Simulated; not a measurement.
# From contact to tunnelling in a linear Si chain

Wanted: the passage from contact to tunnelling in a linear Si chain.

Main program and level: unnamed code; DFT PBE, plane waves, PAW; relaxation of a chain's period, in the first sound run; inputs show where later runs differ.

### Step 1. Starting point

The cell holds 1 atom: 1 Si. Cell: a = 7.500 Å, b = 7.500 Å, c = 2.065 Å, α = 90.0°, β = 90.0°, γ = 90.0°. Vacuum lies along a and b. The structure's axis is c.

### Step 2. Relaxing the period

Band widths follow the bond lengths, so the chain is relaxed first. The atoms and the third cell vector are free; the box across stays fixed as vacuum. Moments are seeded so that a magnetic state can form if it lies lower. A Fermi-Dirac smearing is set since the result may be a metal. The pressure printed is a third of the stress's trace over the whole box, vacuum included; only the stress along the axis is relaxed.

Contents of input.yaml:

```yaml
crystal:
  lattice:
    - [7.5, 0.0, 0.0]
    - [0.0, 7.5, 0.0]
    - [0.0, 0.0, 2.0646]
  atoms:
    - { symbol: Si, position: [0.5, 0.5, 0.0], spin: 0.3 }
magnetization:
  spin_polarized: true
kpoints:
  mp_grid: { grid: [1, 1, 39] }
scf:
  occupations: { method: fermi_dirac, width: 0.05 }
hamiltonian:
  xc: pbe
relax:
  cell: { fix: [a, b, alpha, beta, gamma] }
  max_steps: 60
```

Started as:

```sh
$ dft run input.yaml --threads 4 --pin off --max-ram 8192MiB --backend cpu --events-out ev --progress --plain --runs-dir out
```

Numbers of over 12 decimals in the logs are rounded to 6 here.

The program printed:

```text
Engine: dft, aarch64-unknown-linux-gnu
Pseudopotentials: kind: paw
Pseudopotential: Si, paw, valence charge 4, recommended cutoff 420 eV (normal), Si.paw
Functional definition: PBE
  parameter kappa = 0.804
  parameter beta = 0.066725
  exchange = pbe_x(kappa = kappa, mu = beta*pi^2/3)
  correlation = pbe_c(beta = beta)
Crystal: 1 atoms, lattice volume = 116.134 Å³
Basis set: ecut = 420 eV, 2279 PW (Γ), exchange–correlation on 108×108×30 points (8 copies of the dense FFT grid, shifted against one another)
Bands: 7, of which v1, the nominal top of the filled ones, is band 2 counted from 1 (1 counted from 0)
Symmetry: 16 space group operations
Space group: P4/mmm (ITA 123), of the structure as read, at distance tolerance 4.9e-5 Å
Magnetic group: BNS 123.339 (UNI 999), of the structure as read, at distance tolerance 4.9e-5 Å
k-points: 20 of 39
Non-local potential: Si, projectors of the file, l = 0: 2, l = 1: 2, l = 2: 2
PAW form: soft (Blöchl's): semilocal exchange-correlation on the pseudo side does not see the compensation charge
PAW one-centre angular grid: Si, 110 points (default); XC on 64 Gauss nodes
Initial density: superposition of atomic densities (neutral atoms: chi_scale 0, normalization atom)
Starting moments: Σ|m| = 0.3 μB on 1 of 1 site
Initial wavefunctions: pseudopotential atomic-orbital guess
Functional: x = pbe(κ = 0.804, μ = 0.219515), c = pbe(β = 0.066725)
SCF iter   1: F=—  HF=-633.886543 eV  |F-HF|=—  |Δ(HF+E_count)|=         —  Δρ=1.07e-2 (↑8.50e-3 ↓1.07e-2)  dr2=5.34e-1  dr2_m=4.83e-3  M=0.115 μB ∫|m|=0.115 μB  β_m=0.30  ethr=3.10e-3  ⟨swp⟩=6.5  Hψ=3094  notcnv=0
preconditioner: auto → none  [insulator: Δε(μ)=0.275 eV  Ē_g=9.166 eV  σ=0.050 eV  W_gap=0.52  n_scr=8 (ndim 8)  ℏωp=6.0 eV  f_vac=0.507  D(μ)=1.18/eV (n_scr^D=8)  ε∞_Penn≈1.4]
SCF iter   2: F=—  HF=-633.745337 eV  |F-HF|=—  |Δ(HF+E_count)|=   1.41e-1  Δρ=6.87e-3 (↑5.37e-3 ↓6.87e-3)  dr2=1.79e-1  dr2_m=3.71e-3  M=0.081 μB ∫|m|=0.082 μB  β_m=0.30  ethr=3.10e-3  ⟨swp⟩=1.9  Hψ=687  notcnv=0  defer=5
preconditioner: auto → LDOS  [metal: Δε(μ)=0.089 eV  Ē_g=9.060 eV  σ=0.050 eV  W_gap=0.42  n_scr=8 (ndim 8)  ℏωp=6.1 eV  f_vac=0.533  D(μ)=0.95/eV (n_scr^D=8)]
spin=Collinear: LDOS preconditioning applied to the charge; magnetization (m = ρ↑ − ρ↓) channel mixes plain (no charge-response kernel on spin).
SCF iter   3: F=—  HF=-633.689254 eV  |F-HF|=—  |Δ(HF+E_count)|=   5.61e-2  Δρ=2.32e-3 (↑2.32e-3 ↓1.65e-3)  dr2=1.25e-2  dr2_m=2.36e-3  M=0.063 μB ∫|m|=0.064 μB  β_m=0.30  ethr=3.10e-3  ⟨swp⟩=2.4  Hψ=520  notcnv=0  defer=5
SCF iter   4: F=—  HF=-633.689111 eV  |F-HF|=—  |Δ(HF+E_count)|=   1.43e-4  Δρ=1.79e-3 (↑1.27e-3 ↓1.79e-3)  dr2=5.47e-3  dr2_m=1.37e-3  M=0.054 μB ∫|m|=0.054 μB  β_m=0.30  ethr=3.11e-4  ⟨swp⟩=2.4  Hψ=553  notcnv=0  defer=20
SCF iter   5: F=—  HF=-633.688565 eV  |F-HF|=—  |Δ(HF+E_count)|=   5.46e-4  Δρ=9.28e-4 (↑9.28e-4 ↓8.55e-4)  dr2=9.54e-5  dr2_m=8.05e-4  M=0.047 μB ∫|m|=0.047 μB  β_m=0.30  ethr=1.37e-4  ⟨swp⟩=2.8  Hψ=462  notcnv=0  defer=20
SCF iter   6: F=—  HF=-633.689601 eV  |F-HF|=—  |Δ(HF+E_count)|=   1.04e-3  Δρ=6.75e-4 (↑6.75e-4 ↓6.72e-4)  dr2=4.70e-6  dr2_m=4.81e-4  M=0.041 μB ∫|m|=0.042 μB  β_m=0.30  ethr=2.38e-6  ⟨swp⟩=2.2  Hψ=480  notcnv=0  defer=20
SCF iter   7: F=—  HF=-633.690054 eV  |F-HF|=—  |Δ(HF+E_count)|=   4.53e-4  Δρ=5.28e-4 (↑5.27e-4 ↓5.28e-4)  dr2=8.92e-8  dr2_m=2.96e-4  M=0.036 μB ∫|m|=0.037 μB  β_m=0.30  ethr=1.17e-7  ⟨swp⟩=2.1  Hψ=480  notcnv=0  defer=20
Mixer restart at iter 7: flushing history
spin-set hold released at iteration 7 (site moments contracting): the magnetisation degrees of freedom join the quasi-Newton model from the next iteration; the mixer history was flushed
SCF iter   8: F=—  HF=-633.690333 eV  |F-HF|=—  |Δ(HF+E_count)|=   2.79e-4  Δρ=4.21e-4 (↑4.21e-4 ↓4.20e-4)  dr2=7.19e-8  dr2_m=1.88e-4  M=0.032 μB ∫|m|=0.033 μB  β_m=0.56  ethr=2.23e-9  ⟨swp⟩=3.2  Hψ=421  notcnv=0  defer=20
SCF iter   9: F=—  HF=-633.690861 eV  |F-HF|=—  |Δ(HF+E_count)|=   5.29e-4  Δρ=1.33e-4 (↑1.33e-4 ↓1.30e-4)  dr2=1.32e-8  dr2_m=1.83e-5  M=0.016 μB ∫|m|=0.017 μB  β_m=0.82  ethr=1.80e-9  ⟨swp⟩=4.1  Hψ=516  notcnv=0  defer=20
SCF iter  10: F=—  HF=-633.690989 eV  |F-HF|=—  |Δ(HF+E_count)|=   1.28e-4  Δρ=4.01e-5 (↑3.90e-5 ↓4.01e-5)  dr2=2.05e-9  dr2_m=1.66e-6  M=0.004 μB ∫|m|=0.005 μB  β_m=0.91  ethr=3.30e-10  ⟨swp⟩=4.7  Hψ=572  notcnv=0  defer=20
SCF iter  11: F=—  HF=-633.691000 eV  |F-HF|=—  |Δ(HF+E_count)|=   1.07e-5  Δρ=2.74e-6 (↑2.74e-6 ↓2.17e-6)  dr2=1.00e-9  dr2_m=6.12e-9  M=-0.000 μB ∫|m|=0.000 μB  β_m=0.96  ethr=5.11e-11  ⟨swp⟩=6.0  Hψ=804  notcnv=0
SCF iter  12: F=—  HF=-633.691000 eV  |F-HF|=—  |Δ(HF+E_count)|=   2.98e-8  Δρ=2.17e-7 (↑2.17e-7 ↓1.81e-7)  dr2=1.24e-10  dr2_m=2.99e-11  M=0.000 μB ∫|m|=0.000 μB  β_m=0.98  ethr=2.51e-11  ⟨swp⟩=4.0  Hψ=642  notcnv=0
SCF iter  13: F=-633.691000 eV  HF=-633.691000 eV  |F-HF|=5.91e-12  |Δ(HF+E_count)|=  1.93e-10  Δρ=7.74e-8 (↑3.94e-8 ↓7.74e-8)  dr2=6.82e-12  dr2_m=1.71e-12  M=0.000 μB ∫|m|=0.000 μB  ethr=3.11e-12  ⟨swp⟩=2.8  Hψ=541  notcnv=0
WARN: the starting moments were not kept: the SCF closed with an absolute magnetisation of 5.4e-6 μB, where they sum to 0.3 μB in size (1 site). That is at most 0.1 of that sum. Measured as dr2_m measures the in/out step, that magnetisation stands 6.7e-12 eV from none, at or under the dr2_threshold of 1.0e-7 eV: it is no larger than a step whose dr2_m would equal this threshold. The system may hold no moment; this SC [...]
SCF 1 converged in 13 iterations: F = -633.691000 eV  dr2 = 6.82e-12
  greatest PAW one-centre occupation: 0.643 electrons in one spin orbital (limit 2), on the Si atom at site 0 (counted from 0), in its partial waves of l = 0
relax step   1: F+E_penalty+E_count = -633.69099989 eV  Δ(F+E_penalty+E_count) = +0.000e0 eV  max|allowed force component| = 0.000e0 eV/Å  Δτ_max = 0.0000 Å  P = +1.099 GPa  Ω = 116.134 Å³  fix = [a, b, alpha, beta, gamma]  reactions: a +0.158, b +0.158 GPa  (13 SCF iters, dr2 threshold 1.00e-7 eV, accepted)
Crystal: 1 atoms, lattice volume = 118.536 Å³
Basis set: ecut = 420 eV, 2335 PW (Γ), exchange–correlation on 108×108×30 points (8 copies of the dense FFT grid, shifted against one another)
Initial density: handed on by an earlier stage of this run
Starting moments: Σ|m| = 0.3 μB on 1 of 1 site; this step starts from the density that it was given
Initial wavefunctions: those handed on with the density
iter 1 solved again at ethr=1.31e-4 eV; its pass at ethr=3.10e-3 eV (dr2=5.25e-3 eV) is discarded
[...]
iter 7 did not close the SCF: its close was put off for a magnetic moment that had not settled (scf_convergence_deferred on its scf_iter line)
SCF iter   7: F=-633.775329 eV  HF=-633.775329 eV  |F-HF|=2.92e-10  |Δ(HF+E_count)|=   8.18e-9  Δρ=3.97e-7 (↑3.97e-7 ↓3.46e-7)  dr2=6.36e-11  dr2_m=1.41e-10  M=-0.000 μB ∫|m|=0.000 μB  β_m=0.98  ethr=1.09e-11  ⟨swp⟩=1.1  Hψ=827  notcnv=0
SCF iter   8: F=-633.775329 eV  HF=-633.775329 eV  |F-HF|=2.27e-12  |Δ(HF+E_count)|=  5.99e-10  Δρ=4.83e-8 (↑4.83e-8 ↓3.04e-8)  dr2=1.14e-11  dr2_m=6.70e-13  M=-0.000 μB ∫|m|=0.000 μB  ethr=1.59e-12  ⟨swp⟩=1.0  Hψ=818  notcnv=0
the starting moments were not kept: the SCF closed with an absolute magnetisation of 2.0e-6 μB, where they sum to 0.3 μB in size (1 site). That is at most 0.1 of that sum. Measured as dr2_m measures the in/out step, that magnetisation stands 7.8e-13 eV from none, at or under the dr2_threshold of 1.0e-7 eV: it is no larger than a step whose dr2_m would equal this threshold.
SCF 3 converged in 8 iterations: F = -633.775329 eV  dr2 = 1.14e-11
  greatest PAW one-centre occupation: 0.684 electrons in one spin orbital (limit 2), on the Si atom at site 0 (counted from 0), in its partial waves of l = 0
relax step   3: F+E_penalty+E_count = -633.77532900 eV  Δ(F+E_penalty+E_count) = -4.568e-2 eV  max|allowed force component| = 0.000e0 eV/Å  Δτ_max = 0.0000 Å  P = +0.150 GPa  Ω = 124.198 Å³  energy of the carried Pulay correction = -1.596e-4 eV  fix = [a, b, alpha, beta, gamma]  reactions: a +0.154, b +0.154 GPa  (8 SCF iters, dr2 threshold 1.00e-7 eV, accepted)
[...]
relax step   4: F+E_penalty+E_count = -633.77558723 eV  Δ(F+E_penalty+E_count) = -2.582e-4 eV  max|allowed force component| = 0.000e0 eV/Å  Δτ_max = 0.0000 Å  P = +0.130 GPa  Ω = 124.579 Å³  energy of the carried Pulay correction = -1.667e-4 eV  fix = [a, b, alpha, beta, gamma]  reactions: a +0.153, b +0.153 GPa  (7 SCF iters, dr2 threshold 5.10e-8 eV, accepted)
[...]
relax step   5: F+E_penalty+E_count = -633.77573762 eV  Δ(F+E_penalty+E_count) = -1.504e-4 eV  max|allowed force component| = 0.000e0 eV/Å  Δτ_max = 0.0000 Å  P = +0.104 GPa  Ω = 125.120 Å³  energy of the carried Pulay correction = -1.769e-4 eV  fix = [a, b, alpha, beta, gamma]  reactions: a +0.153, b +0.153 GPa  (7 SCF iters, dr2 threshold 1.76e-8 eV, accepted)
Initial wavefunctions: pseudopotential atomic-orbital guess (no wavefunctions were taken with the density)
iter 1 solved again at ethr=2.04e-6 eV; its pass at ethr=3.10e-3 eV (dr2=8.18e-5 eV) is discarded
SCF iter   1: F=—  HF=-633.776312 eV  |F-HF|=—  |Δ(HF+E_count)|=         —  Δρ=2.56e-5 (↑2.56e-5 ↓2.56e-5)  dr2=3.01e-7  dr2_m=1.80e-12  M=-0.000 μB ∫|m|=0.000 μB  β_m=0.30  ethr=2.04e-6  ⟨swp⟩=2.8  Hψ=3802  notcnv=0
eigensolver tolerance schedule: the retry pair's looser diagonalisation over-reported the residual by 270.45 of it (diagonalisation noise at 0.22 of the residual, at the tolerance the schedule requests for it); recorded, not acted on — ethr = c·dr2/N_el stays at c = 1.0e-1
preconditioner: auto → none  [insulator: Δε(μ)=0.309 eV  Ē_g=9.466 eV  σ=0.050 eV  W_gap=0.82  n_scr=8 (ndim 8)  ℏωp=6.6 eV  f_vac=0.560  D(μ)=0.92/eV (n_scr^D=4)  ε∞_Penn≈1.5]
SCF iter   2: F=—  HF=-633.776314 eV  |F-HF|=—  |Δ(HF+E_count)|=   1.79e-6  Δρ=1.81e-5 (↑1.81e-5 ↓1.81e-5)  dr2=1.47e-7  dr2_m=1.03e-12  M=-0.000 μB ∫|m|=0.000 μB  β_m=0.64  ethr=7.53e-9  ⟨swp⟩=2.2  Hψ=356  notcnv=0
SCF iter   3: F=—  HF=-633.776316 eV  |F-HF|=—  |Δ(HF+E_count)|=   2.14e-6  Δρ=7.78e-7 (↑7.78e-7 ↓7.66e-7)  dr2=1.89e-9  dr2_m=2.14e-13  M=-0.000 μB ∫|m|=0.000 μB  β_m=0.63  ethr=3.67e-9  ⟨swp⟩=2.0  Hψ=362  notcnv=0
SCF iter   4: F=—  HF=-633.776316 eV  |F-HF|=—  |Δ(HF+E_count)|=  4.53e-10  Δρ=3.12e-7 (↑3.12e-7 ↓3.03e-7)  dr2=2.57e-10  dr2_m=1.11e-13  M=-0.000 μB ∫|m|=0.000 μB  β_m=0.79  ethr=4.73e-11  ⟨swp⟩=1.2  Hψ=290  notcnv=0
SCF iter   5: F=—  HF=-633.776317 eV  |F-HF|=—  |Δ(HF+E_count)|=   1.09e-6  Δρ=6.80e-8 (↑6.80e-8 ↓6.40e-8)  dr2=1.57e-11  dr2_m=3.49e-14  M=-0.000 μB ∫|m|=0.000 μB  β_m=0.90  ethr=6.43e-12  ⟨swp⟩=3.0  Hψ=425  notcnv=0
SCF iter   6: F=-633.776317 eV  HF=-633.776317 eV  |F-HF|=2.27e-13  |Δ(HF+E_count)|=  8.41e-12  Δρ=4.97e-9 (↑4.97e-9 ↓4.89e-9)  dr2=1.80e-13  dr2_m=8.06e-15  M=-0.000 μB ∫|m|=0.000 μB  ethr=1.00e-12  ⟨swp⟩=5.2  Hψ=751  notcnv=0
the starting moments were not kept: the SCF closed with an absolute magnetisation of 2.4e-7 μB, where they sum to 0.3 μB in size (1 site). That is at most 0.1 of that sum. Measured as dr2_m measures the in/out step, that magnetisation stands 8.6e-15 eV from none, at or under the dr2_threshold of 1.0e-11 eV: it is no larger than a step whose dr2_m would equal this threshold.
SCF 6 converged in 6 iterations: F = -633.776317 eV  dr2 = 1.80e-13
relax step   6: F+E_penalty+E_count = -633.77631683 eV  Δ(F+E_penalty+E_count) = -5.792e-4 eV  max|allowed force component| = 0.000e0 eV/Å  Δτ_max = 0.0000 Å  P = +0.111 GPa  Ω = 125.120 Å³  fix = [a, b, alpha, beta, gamma]  reactions: a +0.155, b +0.155 GPa  stress off target by 2.31e-2 GPa on what of the cell is left free  SCF on the basis re-selected at this cell (its energy is not comparable with the rows above)  (6 SCF iters)
basis re-selected at this cell: Δ(F+E_penalty+E_count) = -5.792e-4 eV, ΔP = +0.007 GPa vs the last step (what re-selecting the basis moved, of the pressure what is left beyond the Pulay correction that the steps carried, after the strain that the cell walked since its last selection, with what the two solves' SCF thresholds leave and, on support functions, any second-order correction that the steps lacked; it is no measure of the basis error at this ecutwfc). This SCF's stress stands 2.31e-2 GPa from its target on what of the cell is left free (relax.cell.stress_tol is 5.00e-2 GPa) and its largest allowed force component is 0.00e0 eV/Å (relax.f_tol is 1.00e-2 eV/Å): [rest of the remark cut]
SCF converged after 6 iterations
Magnetization: -0.0000 μB (2.0000 up, 2.0000 down)
Absolute magnetization: 0.0000 μB (∫|ρ↑−ρ↓|, with the PAW one-centre terms)
Spin contamination: 0.0000 ħ² per cell (⟨S²⟩ above its minimum at these occupations)
Per-site moments (μB) at R_I (Å): [(-8.453267101655076e-8, 0.917548)]
Free energy (F): -633.776317 eV
Harris-Foulkes:  -633.776317 eV  (|F-HF|=2.27e-13)
Internal energy: -633.768600 eV  (E = F + TS)
E sigma→0 (E₀):  -633.772459 eV
Entropy (-TS):   -0.007717 eV (-7.717 meV/atom)
Fermi energy:    -3.326362 eV
--- Per-component energies (eV) ---
  E_band       = -28.935989
  E_kinetic    = 36.992316
  E_local      = -173.382683  (includes V_loc(G=0)·N_el)
  E_nonlocal   = 26.483752
  E_hartree    = 63.330067
  E_xc         = -53.035430
  E_vxc        = -43.686288  (∫ρ·V_xc dr)
  E_paw        = -512.298620  (= ΣΔE_a)
  E_vpaw       = -2.003223  (= ΣTr[D̂ρ^β])
  E_aug_tail   = 0.000007  (compensation charges beyond the density's cutoff)
  E_ewald      = -21.858010
  E_smearing   = -0.007717  (= −TS)
  E_closure    = -0.000000  (closes the sum)
  Σ components = -633.776317   (vs F -633.776317, Δ=0.00e0)
--- Forces (eV/Å), atoms counted from 1 ---
  atom   1  Si     0.00000000     0.00000000     0.00000000
  max |Σ_I F_I| component: 1.97e-31 eV/Å
--- Stress (GPa, compression-positive) ---
        0.154961       0.000000       0.000000
        0.000000       0.154961       0.000000
        0.000000       0.000000       0.023113
  P = ⅓ Tr σ = 0.1110 GPa (1.110 kbar)
--- Relaxed structure (5 steps of the walk, 5 accepted, 1 SCFs on fresh bases) ---
  F+E_penalty+E_count = -633.77631683 eV   max|allowed force component| = 0.000e0 eV/Å   (the final SCF, on the basis selected at the relaxed cell)
  cell:  # Å, volume = 125.1201 Å³
    - [7.5, 0.0, 0.0]
    - [0.0, 7.5, 0.0]
    - [0.0, 0.0, 2.224358]
  atoms:
    - { symbol: Si, position: [0.5, 0.5, 0.0] }
```

Wall time 7 s (4 threads of Arm Neoverse V1, shared host); peak memory 0.36 GiB.

Step by step:

| step | energy less that of the first step (eV) | largest force component (eV/Å) | pressure (GPa) | volume (Å³) |
| --- | --- | --- | --- | --- |
| 1 | 0.0000 | 0.0000 | 1.10 | 116.13 |
| 2 | -0.0386 | 0.0000 | 0.86 | 118.54 |
| 3 | -0.0843 | 0.0000 | 0.15 | 124.20 |
| 4 | -0.0846 | 0.0000 | 0.13 | 124.58 |
| 5 | -0.0847 | 0.0000 | 0.10 | 125.12 |
| 6* | -0.0853 | 0.0000 | 0.11 | 125.12 |

Relaxation steps marked * repeat the geometry before them on a plane-wave basis chosen anew for their cell, so energy and pressure can jump there.

| cell as run | before | after | change |
| --- | --- | --- | --- |
| c (Å) | 2.065 | 2.224 | +7.7 % |

Final coordinates:

```xyz
1
Lattice="7.5000 0.0000 0.0000 0.0000 7.5000 0.0000 0.0000 0.0000 2.2244" Properties=species:S:1:pos:R:3
Si    3.7500    3.7500    0.0000
```

This step gave:

```
energy at zero smearing    : -633.7725 eV
cell length along the wire : 2.224 Å
```

The cell's length comes to 2.224 Å with no moment.

### Step 3. The wire at its relaxed period

This step: DFT PBE, plane waves, PAW; channels and complex bands of a perfect chain.

At the relaxed period the Bloch states of the perfect chain are found at each energy: those that move forward count the open channels, and those that decay describe how a disturbance dies away inside the wire itself. An energy step of 0.035 eV is under the 0.039 eV that the program asks for its thermal average at 300 K.

Contents of input.yaml:

```yaml
crystal:
  lattice:
    - [7.5, 0.0, 0.0]
    - [0.0, 7.5, 0.0]
    - [0.0, 0.0, 2.2243577705]
  atoms:
    - { symbol: Si, position: [0.5, 0.5, 0.0] }
kpoints:
  mp_grid: { grid: [1, 1, 36] }
scf:
  occupations: { method: fermi_dirac, width: 0.05 }
hamiltonian:
  xc: pbe
output:
  transmission:
    e_range: [-2, 2]
    de: 0.035
    kmesh: [1, 1]
    reduced_basis: true
    leads: [[0, 0]]
```

The program printed:

```text
[...]
Crystal: 1 atoms, lattice volume = 125.120 Å³
Basis set: ecut = 420 eV, 2463 PW (Γ)
Bands: 6, of which v1, the nominal top of the filled ones, is band 2 counted from 1 (1 counted from 0)
Symmetry: 16 space group operations
[...]
k-points: 19 of 36
[...]
SCF iter   1: F=—  HF=-633.779102 eV  |F-HF|=—  |Δ(HF+E_count)|=         —  Δρ=4.06e-3  dr2=1.91e-2  ethr=1.77e-3  ⟨swp⟩=6.6  Hψ=1281  notcnv=0
[...]
SCF iter   6: F=-633.779094 eV  HF=-633.779094 eV  |F-HF|=8.62e-10  |Δ(HF+E_count)|=   4.86e-8  Δρ=5.67e-7  dr2=4.69e-10  ethr=9.36e-10  ⟨swp⟩=2.3  Hψ=604  notcnv=0
SCF 1 converged in 6 iterations: F = -633.779094 eV  dr2 = 4.69e-10
[...]
transmission: 3 of 18 steps passed
transmission: 6 of 18 steps passed
[...]
transmission: 18 of 18 steps passed
SCF converged after 6 iterations
Free energy (F): -633.779094 eV
[...]
Internal energy: -633.772347 eV  (E = F + TS)
E sigma→0 (E₀):  -633.775721 eV
Entropy (-TS):   -0.006746 eV (-6.746 meV/atom)
Fermi energy:    -3.266975 eV
[...]
--- Band table (eV; the first three rows and the last of 19) ---
[...]
--- Transmission ---
  basis      : 497 plane waves across, 3 finite elements along
  points     : 1, standing for a mesh of 1 x 1
  filling    : by the input's occupations and mesh, since the crystals that have channels conduct as metals do. If one of these is a semiconductor, that mesh has misplaced its level
  energies   : 115 from -2.000000 to 1.990000 eV about the Fermi level, 0.035000 eV apart; the leads are filled to 0.000000 eV, and channels, transmission and decay are at -0.005000 eV
  crystal 0  : Si1, at the sites [0, 0], period 2.2244 Å: whole cells are its period
    offset         : up to 0.0000 Å between an atom of the period and one for which it stands
    filled         : 27.7 meV over the level at which it is neutral
    channels       : 3.000000e0 a spin
    conductance    : 4.1323e14 S/m² at 300 K; may be off by some 0.0 % by where its bands' edges are placed, 0.0 % from the distance to neutral
```

Run time: 6.1 s. Hardware: 4 threads; peak memory 0.42 GiB; 19 s of CPU time.

In the SCF lines HF is the Harris–Foulkes energy and dr2 the Hartree energy of the density residual, in eV; the loop may stop once dr2 is under the threshold and the program's other checks hold. Hψ counts applications of the Hamiltonian.

Numbers from this step:

* energy at zero smearing: -633.7757 eV
* channels at the energy nearest the Fermi level, one spin: 3
* conductance of the lead as this run defines it: 3.000 G₀
* band gap: 0 eV

Open channels of the lead, one spin against energy, zero at the Fermi level:

| energy (eV) | open channels of the lead, one spin |
| --- | --- |
| -1.405 | 0 |
| -1.195 | 2 |
| -0.985 | 3 |
| -0.810 | 3 |
| -0.600 | 3 |
| -0.390 | 3 |
| -0.215 | 3 |
| -0.005 | 3 |
| 0.205 | 3 |
| 0.415 | 3 |
| 0.590 | 3 |
| 0.800 | 3 |
| 1.010 | 3 |
| 1.185 | 3 |
| 1.395 | 3 |
| 1.605 | 3 |
| 1.815 | 3 |

The slowest values at each energy, most degenerate partners merged, listed up to 1.5 1/Å. The Im kz of the slowest decaying states by energy, zero at the Fermi level:

| energy (eV) | decay 1 (Å⁻¹) | decay 2 (Å⁻¹) | decay 3 (Å⁻¹) | decay 4 (Å⁻¹) |
| --- | --- | --- | --- | --- |
| -2.000 | 0.115 | 0.443 | 1.21 | 1.36 |
| -1.790 | 0.106 | 0.369 | 1.19 | 1.34 |
| -1.615 | 0.0946 | 0.293 | 1.17 | 1.32 |
| -1.405 | 0.0733 | 0.159 | 1.15 | 1.30 |
| -1.195 | 0.0309 | 1.12 | 1.28 | 1.38 |
| -0.985 | 1.10 | 1.26 | 1.36 | 1.45 |
| -0.810 | 1.08 | 1.24 | 1.34 | 1.44 |
| -0.600 | 1.05 | 1.21 | 1.32 | 1.42 |
| -0.390 | 1.03 | 1.19 | 1.30 | 1.40 |
| -0.215 | 1.00 | 1.17 | 1.28 | 1.38 |
| -0.005 | 0.974 | 1.15 | 1.26 | 1.36 |
| 0.205 | 0.946 | 1.12 | 1.24 | 1.34 |
| 0.415 | 0.916 | 1.10 | 1.22 | 1.32 |
| 0.590 | 0.890 | 1.08 | 1.20 | 1.30 |
| 0.800 | 0.858 | 1.05 | 1.17 | 1.28 |
| 1.010 | 0.825 | 1.02 | 1.15 | 1.25 |
| 1.185 | 0.797 | 1.00 | 1.13 | 1.24 |
| 1.395 | 0.761 | 0.974 | 1.11 | 1.21 |
| 1.605 | 0.723 | 0.945 | 1.08 | 1.19 |
| 1.815 | 0.683 | 0.915 | 1.05 | 1.17 |

By hand: the program gives 4.1323 × 10^14 S/m² over the cell's cross-section of 56.25 Å² = 5.625 × 10^-19 m², so one cell conducts 2.324 × 10^-4 S. Divided by G0 = 2e²/h = 7.748 × 10^-5 S this is 3.00 G0, a resistance of 4.30 kΩ.

At the computed energy nearest the Fermi level there are 3 channels a spin, and the thermal average gives 3.00 G₀.

(Continued in part 2 of 4.)

[Logs are printed without paths, hosts, clocks, repeated set-up lines and the standing remarks that a program may print on its own settings, such as how far it seeks lower states.]

[Hosts, paths, dates, database ids (printed as entryN), source tags and the programs' standing remarks are cut or masked in the printed files.]
